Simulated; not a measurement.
# What BeGa2 (built on the sites of a database entry of SrGa2) distorts into, part 2 of 3

Wanted: the energy along a soft mode of BeGa2 (built on the sites of a database entry of SrGa2) and the structure at the end.

DFT LDA, scalar-relativistic, plane waves, norm-conserving pseudopotentials.

So far, highest frequency on the path or at a solved wavevector (cm⁻¹): step 2 (phonons on a q mesh) 235. Also lowest frequency on the path (cm⁻¹): step 2 -183.

The structure was built from a prototype and need not be the compound's stable phase.

**6. Relaxing from the distorted cell**

Starting from the lowest point found, all atoms and the cell are let go, so that strain and other modes of the same symmetry can join in.

Input file input.yaml:

```yaml
crystal:
  lattice:
    - [2.2042869533, -3.8179444975, 0.0]
    - [-2.2042934485, -3.8179407476, 0.0]
    - [0.0, 0.0, -5.1118026794]
  atoms:
    - { symbol: Be, position: [0.1178645267, -0.0589322633, 0.0] }
    - { symbol: Be, position: [-0.1178645267, 0.0589322633, 0.5] }
    - { symbol: Ga, position: [0.6666666667, 0.6666666667, 0.25] }
    - { symbol: Ga, position: [0.6666666667, 0.6666666667, 0.75] }
    - { symbol: Ga, position: [0.3333333333, 0.3333333333, 0.25] }
    - { symbol: Ga, position: [0.3333333333, 0.3333333333, 0.75] }
kpoints:
  mp_grid: { grid: [9, 9, 8] }
hamiltonian:
  xc: lda
  pseudopotentials: { kind: nc }
scf:
  occupations: { method: methfessel_paxton, width: 0.2 }
output:
  forces: true
  stress: true
  eigenvalues: true
relax:
  adjacent_minimum: "off"
  f_tol: 0.002
  max_steps: 120
  cell: { stress_tol: 0.03 }
```

Started as:

```
> dft run input.yaml --threads 8 --pin off --max-ram 14336MiB --backend cpu --events-out ev --progress --plain --runs-dir out
```

Numbers of over 12 decimals in the logs are rounded to 6 here.

The program printed:

```text
[...]
Crystal: 6 atoms, lattice volume = 86.040 Å³
Basis set: ecut = 1197.300995 eV, 8045 PW (Γ)
Bands: 36, of which v1, the nominal top of the filled ones, is band 30 counted from 1 (29 counted from 0)
Symmetry: 8 space group operations
[...]
k-points: 125 of 648
[...]
SCF iter   1: F=—  HF=-9062.637779 eV  |F-HF|=—  |Δ(HF+E_count)|=         —  Δρ=3.67e-2  dr2=1.13e0  ethr=3.10e-3  ⟨swp⟩=7.1  Hψ=18961  notcnv=0
[...]
SCF iter   8: F=-9062.178618 eV  HF=-9062.178618 eV  |F-HF|=9.76e-9  |Δ(HF+E_count)|=   5.22e-7  S|Δr|=    0.00e0  Δρ=4.44e-6  dr2=1.33e-8  ethr=1.67e-10  ⟨swp⟩=7.3  Hψ=23398  notcnv=0
SCF 1 converged in 8 iterations: F = -9062.178618 eV  dr2 = 1.33e-8
relax step   1: F+E_penalty+E_count = -9062.17861800 eV  Δ(F+E_penalty+E_count) = +0.000e0 eV  max|allowed force component| = 2.534e-1 eV/Å  Δτ_max = 0.0000 Å  P = +1.287 GPa  Ω = 86.040 Å³  (8 SCF iters, dr2 threshold 1.00e-7 eV, accepted)
Crystal: 6 atoms, lattice volume = 87.528 Å³
Basis set: ecut = 1197.300995 eV, 8257 PW (Γ)
[...]
SCF iter   5: F=-9062.256199 eV  HF=-9062.256199 eV  |F-HF|=1.52e-7  |Δ(HF+E_count)|=   1.73e-6  S|Δr|=    0.00e0  Δρ=2.15e-5  dr2=5.11e-7  ethr=1.00e-9  ⟨swp⟩=3.9  Hψ=20058  notcnv=0
SCF 2 converged in 5 iterations: F = -9062.256199 eV  dr2 = 5.11e-7
relax step   2: F+E_penalty+E_count = -9062.25619879 eV  Δ(F+E_penalty+E_count) = -7.758e-2 eV  max|allowed force component| = 2.033e-1 eV/Å  Δτ_max = 0.0627 Å  P = +0.117 GPa  Ω = 87.528 Å³  energy of the carried Pulay correction = -1.500e-4 eV  (5 SCF iters, dr2 threshold 6.00e-7 eV, accepted)
Crystal: 6 atoms, lattice volume = 88.212 Å³
Basis set: ecut = 1197.300995 eV, 8279 PW (Γ)
[...]
SCF iter   6: F=-9062.352439 eV  HF=-9062.352439 eV  |F-HF|=1.84e-9  |Δ(HF+E_count)|=   1.28e-8  S|Δr|=    0.00e0  Δρ=4.64e-6  dr2=1.77e-8  ethr=1.00e-9  ⟨swp⟩=5.1  Hψ=16342  notcnv=0
SCF 3 converged in 6 iterations: F = -9062.352439 eV  dr2 = 1.77e-8
relax step   3: F+E_penalty+E_count = -9062.35243907 eV  Δ(F+E_penalty+E_count) = -9.624e-2 eV  max|allowed force component| = 1.720e-1 eV/Å  Δτ_max = 0.0780 Å  P = -0.180 GPa  Ω = 88.212 Å³  energy of the carried Pulay correction = -2.182e-4 eV  (6 SCF iters, dr2 threshold 6.00e-7 eV, accepted)
[... from here on, the SCF cycles and remarks between the steps are left out ...]
relax step   4: F+E_penalty+E_count = -9062.45338117 eV  Δ(F+E_penalty+E_count) = -1.009e-1 eV  max|allowed force component| = 1.450e-1 eV/Å  Δτ_max = 0.0685 Å  P = -0.240 GPa  Ω = 88.593 Å³  energy of the carried Pulay correction = -2.558e-4 eV  (5 SCF iters, dr2 threshold 6.00e-7 eV, accepted)
relax step   5: F+E_penalty+E_count = -9062.58518074 eV  Δ(F+E_penalty+E_count) = -1.318e-1 eV  max|allowed force component| = 1.166e-1 eV/Å  Δτ_max = 0.0605 Å  P = -0.282 GPa  Ω = 88.891 Å³  energy of the carried Pulay correction = -2.852e-4 eV  (5 SCF iters, dr2 threshold 6.00e-7 eV, accepted)
relax step   6: F+E_penalty+E_count = -9062.68862921 eV  Δ(F+E_penalty+E_count) = -1.034e-1 eV  max|allowed force component| = 1.377e-1 eV/Å  Δτ_max = 0.0546 Å  P = -0.471 GPa  Ω = 89.206 Å³  energy of the carried Pulay correction = -3.161e-4 eV  (5 SCF iters, dr2 threshold 6.00e-7 eV, accepted)
relax step   7: F+E_penalty+E_count = -9062.71114604 eV  Δ(F+E_penalty+E_count) = -2.252e-2 eV  max|allowed force component| = 8.024e-3 eV/Å  Δτ_max = 0.1884 Å  P = +2.277 GPa  Ω = 87.783 Å³  energy of the carried Pulay correction = -1.755e-4 eV  (6 SCF iters, dr2 threshold 6.00e-7 eV, accepted)
relax step   8: F+E_penalty+E_count = -9062.76202374 eV  Δ(F+E_penalty+E_count) = -5.088e-2 eV  max|allowed force component| = 9.238e-2 eV/Å  Δτ_max = 0.0095 Å  P = -0.644 GPa  Ω = 90.885 Å³  energy of the carried Pulay correction = -4.793e-4 eV  (6 SCF iters, dr2 threshold 6.00e-7 eV, accepted)
relax step   9: F+E_penalty+E_count = -9062.77220259 eV  Δ(F+E_penalty+E_count) = -1.018e-2 eV  max|allowed force component| = 2.837e-2 eV/Å  Δτ_max = 0.0593 Å  P = +0.430 GPa  Ω = 90.893 Å³  energy of the carried Pulay correction = -4.800e-4 eV  (6 SCF iters, dr2 threshold 6.00e-7 eV, accepted)
relax step  10: F+E_penalty+E_count = -9062.77516378 eV  Δ(F+E_penalty+E_count) = -2.961e-3 eV  max|allowed force component| = 9.106e-3 eV/Å  Δτ_max = 0.0062 Å  P = +0.041 GPa  Ω = 91.230 Å³  energy of the carried Pulay correction = -5.124e-4 eV  (4 SCF iters, dr2 threshold 6.00e-7 eV, accepted)
relax step  11: F+E_penalty+E_count = -9062.77572070 eV  Δ(F+E_penalty+E_count) = -5.569e-4 eV  max|allowed force component| = 5.884e-3 eV/Å  Δτ_max = 0.0068 Å  P = -0.022 GPa  Ω = 91.427 Å³  energy of the carried Pulay correction = -5.312e-4 eV  (5 SCF iters, dr2 threshold 1.50e-7 eV, accepted)
relax step  12: F+E_penalty+E_count = -9062.77583772 eV  Δ(F+E_penalty+E_count) = -1.170e-4 eV  max|allowed force component| = 2.373e-3 eV/Å  Δτ_max = 0.0051 Å  P = -0.011 GPa  Ω = 91.527 Å³  energy of the carried Pulay correction = -5.408e-4 eV  (5 SCF iters, dr2 threshold 4.00e-8 eV, accepted)
relax step  13: F+E_penalty+E_count = -9062.77584189 eV  Δ(F+E_penalty+E_count) = -4.160e-6 eV  max|allowed force component| = 4.741e-4 eV/Å  Δτ_max = 0.0008 Å  P = -0.002 GPa  Ω = 91.539 Å³  energy of the carried Pulay correction = -5.420e-4 eV  (6 SCF iters, dr2 threshold 3.52e-10 eV, accepted)
relax step  14: F+E_penalty+E_count = -9062.80651800 eV  Δ(F+E_penalty+E_count) = -3.068e-2 eV  max|allowed force component| = 1.208e-3 eV/Å  Δτ_max = 0.0000 Å  P = +0.843 GPa  Ω = 91.539 Å³  stress off target by 1.93e0 GPa  SCF on the basis re-selected at this cell (its energy is not comparable with the rows above)  (6 SCF iters)
relax step  15: F+E_penalty+E_count = -9062.81855919 eV  Δ(F+E_penalty+E_count) = -1.204e-2 eV  max|allowed force component| = 3.379e-2 eV/Å  Δτ_max = 0.0464 Å  P = -0.329 GPa  Ω = 93.657 Å³  energy of the carried Pulay correction = -2.572e-4 eV  (6 SCF iters, dr2 threshold 6.00e-7 eV, accepted)
relax step  16: F+E_penalty+E_count = -9062.82015417 eV  Δ(F+E_penalty+E_count) = -1.595e-3 eV  max|allowed force component| = 2.245e-3 eV/Å  Δτ_max = 0.0110 Å  P = +0.039 GPa  Ω = 93.010 Å³  energy of the carried Pulay correction = -1.648e-4 eV  (5 SCF iters, dr2 threshold 6.00e-7 eV, accepted)
relax step  17: F+E_penalty+E_count = -9062.82017711 eV  Δ(F+E_penalty+E_count) = -2.294e-5 eV  max|allowed force component| = 1.202e-3 eV/Å  Δτ_max = 0.0012 Å  P = +0.017 GPa  Ω = 93.015 Å³  energy of the carried Pulay correction = -1.651e-4 eV  (5 SCF iters, dr2 threshold 1.98e-8 eV, accepted)
relax step  18: F+E_penalty+E_count = -9062.82017562 eV  Δ(F+E_penalty+E_count) = +1.488e-6 eV  max|allowed force component| = 1.048e-3 eV/Å  Δτ_max = 0.0004 Å  P = -0.006 GPa  Ω = 93.051 Å³  energy of the carried Pulay correction = -1.701e-4 eV  (4 SCF iters, dr2 threshold 2.66e-9 eV, accepted)
[...]
SCF iter   5: F=-9062.820402 eV  HF=-9062.820402 eV  |F-HF|=3.64e-12  |Δ(HF+E_count)|=  3.64e-12  S|Δr|=    0.00e0  Δρ=6.40e-8  dr2=3.01e-12  ethr=1.00e-12  ⟨swp⟩=5.1  Hψ=19588  notcnv=0
SCF 19 converged in 5 iterations: F = -9062.820402 eV  dr2 = 3.01e-12
relax step  19: F+E_penalty+E_count = -9062.82040220 eV  Δ(F+E_penalty+E_count) = -2.266e-4 eV  max|allowed force component| = 1.034e-3 eV/Å  Δτ_max = 0.0000 Å  P = -0.007 GPa  Ω = 93.051 Å³  stress off target by 1.71e-2 GPa  SCF on the basis re-selected at this cell (its energy is not comparable with the rows above)  (5 SCF iters)
[...]
SCF converged after 5 iterations
[...]
Free energy (F): -9062.820402 eV
[...]
Internal energy: -9062.817078 eV  (E = F + TS)
E sigma→0 (E₀):  -9062.819571 eV
Entropy (-TS):   -0.003324 eV (-0.554 meV/atom)
Fermi energy:    9.647166 eV
[...]
--- Forces (eV/Å), atoms counted from 1 ---
  atom   1  Be     0.00103424    -0.00059712    -0.00000000
  atom   2  Be    -0.00103424     0.00059712     0.00000000
  atom   3  Ga    -0.00013481     0.00007783     0.00059033
  atom   4  Ga    -0.00013481     0.00007783    -0.00059033
  atom   5  Ga     0.00013481    -0.00007783    -0.00059033
  atom   6  Ga     0.00013481    -0.00007783     0.00059033
  max |Σ_I F_I| component: 6.94e-18 eV/Å
--- Stress (GPa, compression-positive) ---
        0.000697      -0.003488      -0.000000
       -0.003488      -0.003331       0.000000
       -0.000000       0.000000      -0.017131
  P = ⅓ Tr σ = -0.0066 GPa (-0.066 kbar)
--- Band table (eV; the first three rows and the last of 125) ---
  k-point 0: bands = [... 26 lower, 6.1145, 8.5732, 10.1049, 10.1776, 10.3205, 10.4712, 11.6383, 13.2166, ... 2 higher]
  k-point 1: bands = [... 26 lower, 6.2319, 8.6470, 9.4047, 9.6727, 10.1852, 11.3040, 11.8978, 13.1644, ... 2 higher]
  k-point 2: bands = [... 26 lower, 6.8091, 8.5099, 8.8623, 8.8952, 10.1555, 11.6054, 12.2852, 12.6784, ... 2 higher]
  k-point 124: bands = [... 26 lower, 7.7980, 7.7980, 10.4704, 10.4704, 12.5103, 12.5103, 13.2901, 13.2901, ... 2 higher]
--- Relaxed structure (17 steps of the walk, 17 accepted, 2 SCFs on fresh bases) ---
  F+E_penalty+E_count = -9062.82040220 eV   max|allowed force component| = 1.034e-3 eV/Å   (the final SCF, on the basis selected at the relaxed cell)
  cell:  # Å, volume = 93.0509 Å³
    - [2.890218, -3.888813, 0]
    - [-1.922701, -3.330209, 0]
    - [0, 0, -5.440921]
  atoms:
    - { symbol: Be, position: [0.277770, -0.138885, 0] }
    - { symbol: Be, position: [-0.277770, 0.138885, 0.5] }
    - { symbol: Ga, position: [0.713925, 0.643037, 0.247102] }
    - { symbol: Ga, position: [0.713925, 0.643037, 0.752898] }
    - { symbol: Ga, position: [0.286075, 0.356963, 0.252898] }
    - { symbol: Ga, position: [0.286075, 0.356963, 0.747102] }
```

Run time: 2.7 min. Hardware: 8 threads of Arm Neoverse V2, shared host; peak memory 1.7 GiB.

Step by step:

```tsv
step	energy less that of the first step (eV)	largest force component (eV/Å)	pressure (GPa)	volume (Å³)
1	0.0000	0.2534	1.29	86.04
2	-0.0776	0.2033	0.12	87.53
3	-0.1738	0.1720	-0.18	88.21
4	-0.2748	0.1450	-0.24	88.59
5	-0.4066	0.1166	-0.28	88.89
6	-0.5100	0.1377	-0.47	89.21
7	-0.5325	0.0080	2.28	87.78
8	-0.5834	0.0924	-0.64	90.89
9	-0.5936	0.0284	0.43	90.89
10	-0.5965	0.0091	0.04	91.23
11	-0.5971	0.0059	-0.02	91.43
12	-0.5972	0.0024	-0.01	91.53
13	-0.5972	0.0005	0.00	91.54
14*	-0.6279	0.0012	0.84	91.54
15	-0.6399	0.0338	-0.33	93.66
16	-0.6415	0.0022	0.04	93.01
17	-0.6416	0.0012	0.02	93.02
18	-0.6416	0.0010	-0.01	93.05
19*	-0.6418	0.0010	-0.01	93.05
```

Relaxation steps marked * repeat the geometry before them on a plane-wave basis chosen anew for their cell, so energy and pressure can jump there.

The run keeps the 8 symmetry operations that it works with, so distortions that break them were not tested.

```tsv
cell as run	before	after	change
a (Å)	4.409	4.845	+9.9 %
b (Å)	4.409	3.845	-12.8 %
c (Å)	5.112	5.441	+6.4 %
γ (°)	60.00	66.62	+11.0 %
volume (Å³/atom)	14.34	15.51	+8.1 %
```

The atoms that moved most (Å, as changes of fractional coordinates times the final cell):

```tsv
atom	dx	dy	dz	length
Be1	0.616	-0.356	0.000	0.711
Be2	-0.616	0.356	0.000	0.711
Ga5	-0.182	0.105	-0.016	0.211
Ga6	-0.182	0.105	0.016	0.211
Ga3	0.182	-0.105	0.016	0.211
Ga4	0.182	-0.105	-0.016	0.211
```

The relaxed structure:

```xyz
6
Lattice="2.8902 -3.8888 0.0000 -1.9227 -3.3302 0.0000 0.0000 0.0000 -5.4409" Properties=species:S:1:pos:R:3 pbc="T T T"
Be    1.0698   -0.6177    0.0000
Be   -1.0698    0.6177   -2.7205
Ga    0.8270   -4.9178   -1.3445
Ga    0.8270   -4.9178   -4.0965
Ga    0.1405   -2.3013   -1.3760
Ga    0.1405   -2.3013   -4.0649
```

This step gave:

- pressure: -0.006588 GPa
- volume per atom: 15.51 Å³

The distorted start has space group Cmcm; the relaxation ends in Cmcm.

**7. The new phase in its own primitive cell**

The relaxed structure is symmetrised, reduced to its primitive cell and relaxed tightly, as its phonons need.

Input file input.yaml:

```yaml
crystal:
  lattice:
    - [1.9226981442, -4.4474107076, 0.0]
    - [1.9226981442, 4.4474107076, 0.0]
    - [0.0, 0.0, 5.4409206566]
  atoms:
    - { symbol: Be, position: [0.1388849466, 0.8611150534, 0.75] }
    - { symbol: Be, position: [0.8611150534, 0.1388849466, 0.25] }
    - { symbol: Ga, position: [0.3569626926, 0.6430373074, 0.5028980155] }
    - { symbol: Ga, position: [0.3569626926, 0.6430373074, 0.9971019845] }
    - { symbol: Ga, position: [0.6430373074, 0.3569626926, 0.4971019845] }
    - { symbol: Ga, position: [0.6430373074, 0.3569626926, 0.0028980155] }
kpoints:
  mp_grid: { grid: [10, 10, 8] }
hamiltonian:
  xc: lda
  pseudopotentials: { kind: nc }
scf:
  occupations: { method: methfessel_paxton, width: 0.2 }
output:
  forces: true
  stress: true
  eigenvalues: true
relax:
  adjacent_minimum: "off"
  f_tol: 0.001
  max_steps: 60
  cell: { stress_tol: 0.01 }
```

The program printed:

```text
[...]
Crystal: 6 atoms, lattice volume = 93.051 Å³
Basis set: ecut = 1197.300995 eV, 8781 PW (Γ)
Bands: 36, of which v1, the nominal top of the filled ones, is band 30 counted from 1 (29 counted from 0)
Symmetry: 8 space group operations
[...]
k-points: 155 of 800
[...]
- [1.920075, 4.414856, -1.0050320581602704e-18]
    - [-2.8440760200892288e-18, 0, 5.499577]
  atoms:
    - { symbol: Be, position: [0.140650, 0.859350, 0.750000] }
    - { symbol: Be, position: [0.859350, 0.140650, 0.25] }
    - { symbol: Ga, position: [0.356730, 0.643270, 0.501978] }
    - { symbol: Ga, position: [0.356730, 0.643270, 0.998022] }
    - { symbol: Ga, position: [0.643270, 0.356730, 0.498022] }
    - { symbol: Ga, position: [0.643270, 0.356730, 0.0019777] }
[key lines of the parts left out:]
SCF converged after 5 iterations
Free energy (F): -9062.820805 eV
Fermi energy:    9.623852 eV
P = ⅓ Tr σ = 0.0017 GPa (0.017 kbar)
```

Elapsed: 94 s, on 8 threads; peak memory 1.9 GiB.

Relaxation path:

```tsv
step	energy less that of the first step (eV)	largest force component (eV/Å)	pressure (GPa)	volume (Å³)
1	0.0000	0.0103	-0.02	93.05
2	-0.0013	0.0151	-0.03	93.04
3	-0.0026	0.0091	0.05	92.99
4	-0.0027	0.0153	-0.08	93.21
5	-0.0028	0.0050	-0.02	93.22
6	-0.0028	0.0055	0.04	93.17
7	-0.0028	0.0019	0.00	93.22
8	-0.0028	0.0003	0.00	93.24
9*	-0.0028	0.0003	0.00	93.24
```

Relaxation steps marked * repeat the geometry before them on a plane-wave basis chosen anew for their cell, so energy and pressure can jump there. Relaxation step 6 was tried and not accepted.

The run keeps the 8 symmetry operations that it works with, so distortions that break them were not tested.

```tsv
conventional cell, symmetrised	before	after	change
a (Å)	3.845	3.840	-0.1 %
b (Å)	8.895	8.830	-0.7 %
c (Å)	5.441	5.500	+1.1 %
volume (Å³/atom)	15.51	15.54	+0.2 %
```

The atoms that moved most (Å, as changes of fractional coordinates times the final cell):

```tsv
atom	dx	dy	dz	length
Be2	0.000	0.016	0.000	0.016
Be1	0.000	-0.016	0.000	0.016
Ga4	0.000	0.002	0.005	0.005
Ga6	0.000	-0.002	-0.005	0.005
Ga3	0.000	0.002	-0.005	0.005
Ga5	0.000	-0.002	0.005	0.005
```

Numbers from this step:

* pressure: 0.001743 GPa
* volume per atom: 15.54 Å³

The largest force component left is 0.28 meV/Å and the pressure is 0.002 GPa, within the tolerances set. The cell now holds 15.54 Å³/atom.

(Continued in part 3 of 3.)

[Logs are printed without paths, hosts, clocks, repeated set-up lines and the standing remarks that a program may print on its own settings, such as how far it seeks lower states.]

[Hosts, paths, dates, database ids (printed as entryN), source tags and the programs' standing remarks are cut or masked in the printed files.]
